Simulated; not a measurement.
# Random alloy of the zinc-blende GaP-GaAs line, x = 0.875 (64 atoms): relaxation and levels of theory

Which bonds does the relaxation leave, and how do the Kohn-Sham gap, forces and pressure change with k-mesh and functional?

Calculated with an electronic-structure code: Kohn-Sham DFT, PBE, PAW (set soft_2), plane waves; cutoff 420 eV, Γ point, fermi-dirac smearing of 0.025 eV.

**The cell**

The cell holds 64 atoms: 32 Ga, 28 As and 4 P. Cell: a = 11.440 Å, b = 11.440 Å, c = 11.440 Å, α = 90.0°, β = 90.0°, γ = 90.0°. It derives from GaP (zinc-blende GaP-GaAs) and GaAs, repeated 2×2×2. Zinc-blende GaP-GaAs: 64 atoms, 28 of 32 P sites given to As at random, cell and internal coordinates interpolated linearly between the end members (Vegard's rule); not relaxed, displaced by a Gaussian of 0.02 Å. Lattice constants are starting values near those of PBE.

Cell and atoms were relaxed with PBE. The walk converged after 4 steps by the program's count, with a largest force component of 0.00217 eV/Å; it began at an r.m.s. force component of 0.26 eV/Å. The edges went from 11.440, 11.440, 11.440 to 11.434, 11.435, 11.434 Å, and the volume from 23.394 to 23.359 Å³ an atom (-0.1 %).

The input of the reference single point:

```yaml
crystal:
  lattice:
    - [11.43393, 0.00029, -0.00017]
    - [0.00029, 11.43492, 0.00013]
    - [-0.00017, 0.00013, 11.43425]
  atoms:
    - { symbol: Ga, position: [0.99993, 0.00081, 0.00057] }
    - { symbol: As, position: [0.1262, 0.12623, 0.12719] }
    - { symbol: Ga, position: [0.00304, 0.25338, 0.2539] }
    - { symbol: P, position: [0.12637, 0.37381, 0.37507] }
    [... 58 atom lines left out ...]
    - { symbol: Ga, position: [0.75014, 0.75083, 0.49963] }
    - { symbol: As, position: [0.87402, 0.87652, 0.62495] }
kpoints:
  mp_grid: { grid: [1, 1, 1] }
hamiltonian:
  xc: pbe
scf:
  occupations: { method: fermi_dirac, width: 0.025 }
output:
  forces: true
  stress: true
  populations: true
  dos:
    method: { smearing: { sigma: 0.08 } }
    de: 0.05
    projected: { site_lists: { As: [As], Ga: [Ga], P: [P] } }
  eigenvalues: true
  write_density: true
  write_potential: true
  volumetric_format: npy
```

**Bonds after relaxation**

Bonds by pair of elements; cutoffs follow the first minimum of g(r), held within bounds set by covalent radii, and pairs that aren't listed don't count as bonded:

| pair A-B | cutoff (Å) | bonds | mean length (Å) | spread (Å) | shortest (Å) | B about A | A about B |
| --- | --- | --- | --- | --- | --- | --- | --- |
| Ga-As | 2.88 | 112 | 2.48 | 0.005 | 2.47 | 3.5 | 4 |
| Ga-P | 2.83 | 16 | 2.42 | 0.005 | 2.41 | 0.5 | 4 |

How many atoms have how many bonded neighbours:

| element | mean | 4 |
| --- | --- | --- |
| As | 4 | 28 |
| Ga | 4 | 32 |
| P | 4 | 4 |

**Levels of theory**

Single points at the relaxed geometry:

| functional | k-mesh | Kohn-Sham gap (eV) | pressure (GPa) | r.m.s. force component (eV/Å) | SCF cycles | time |
| --- | --- | --- | --- | --- | --- | --- |
| PBE | 1×1×1 | 0.294 | 0.00 | 0.001 | 9 | 23 s |
| PBE | 2×2×2 | 0.309 | -0.14 | 0.008 | 8 | 3.2 min |
| HSE06 | 1×1×1 | 1.228 | -2.08 | 0.011 | 26 | 6.6 min |
| r2SCAN | 1×1×1 | 0.777 | -2.65 | 0.012 | 9 | 45 s |
| PBEsol | 1×1×1 | 0.220 | -2.81 | 0.006 | 8 | 18 s |

The gap is that between the highest filled and lowest empty Kohn-Sham level on the run's k-points. Cutoffs: 420 eV for PBE, HSE06 and PBEsol; 500 eV for r2SCAN. Times come from shared hosts and are rough.

**Findings**

The Kohn-Sham gap is 0.29 eV with PBE on the 1×1×1 mesh and 0.31 eV on 2×2×2. On the 1×1×1 mesh HSE06 changes the gap by +0.93 eV against PBE. Carrying that shift over to the 2×2×2 mesh gives 0.31 + 0.93 = 1.24 eV, an estimate that takes the shift to be alike at all k-points. On the reference's mesh the gap changes with r2SCAN by +0.48 eV and PBEsol by -0.07 eV. Against the reference the pressure changes with HSE06 by -2.1 GPa, r2SCAN by -2.7 GPa and PBEsol by -2.8 GPa; a negative change means a smaller volume than PBE would take. The denser mesh moves the energy by -91.9 meV/atom and the pressure by -0.14 GPa, so the reference mesh, on which the relaxation ran, isn't converged.

Limits: All single points share the geometry relaxed with PBE. One random arrangement of the atoms on their sites. In some runs the program notes that it cut back its work space to fit the memory limit, the gap was narrow in the semilocal warm-up, the exchange threshold is loose for the stress and the SCF threshold is loose for the stress. Spin–orbit coupling is left out; it splits the top valence bands of compounds with Ge, As, Se, Sb or Te and narrows their gaps.

Wall times in the study that this comes from, which may hold more runs than are used here (Ga8As7P, 64 atoms), all on 4 threads of Intel Xeon Platinum 8488C (Sapphire Rapids), shared host:

| run | level | k-mesh | cutoff | wall time |
| --- | --- | --- | --- | --- |
| SCF | PBE | 1×1×1 | 420 eV | 13 s |
| cell relaxation | PBE | 1×1×1 | 420 eV | 61 s |
| SCF and DOS | PBE | 1×1×1 | 420 eV | 23 s |
| SCF and DOS | PBE | 2×2×2 | 420 eV | 3.2 min |
| SCF and DOS | HSE06 | 1×1×1 | 420 eV | 6.6 min |
| SCF and DOS | r2SCAN | 1×1×1 | 500 eV | 45 s |
| SCF and DOS | PBEsol | 1×1×1 | 420 eV | 18 s |

[Logs are printed without paths, hosts, clocks, repeated set-up lines and the standing remarks that a program may print on its own settings, such as how far it seeks lower states.]

[Hosts, paths, dates, database ids (printed as entryN), source tags and the programs' standing remarks are cut or masked in the printed files.]
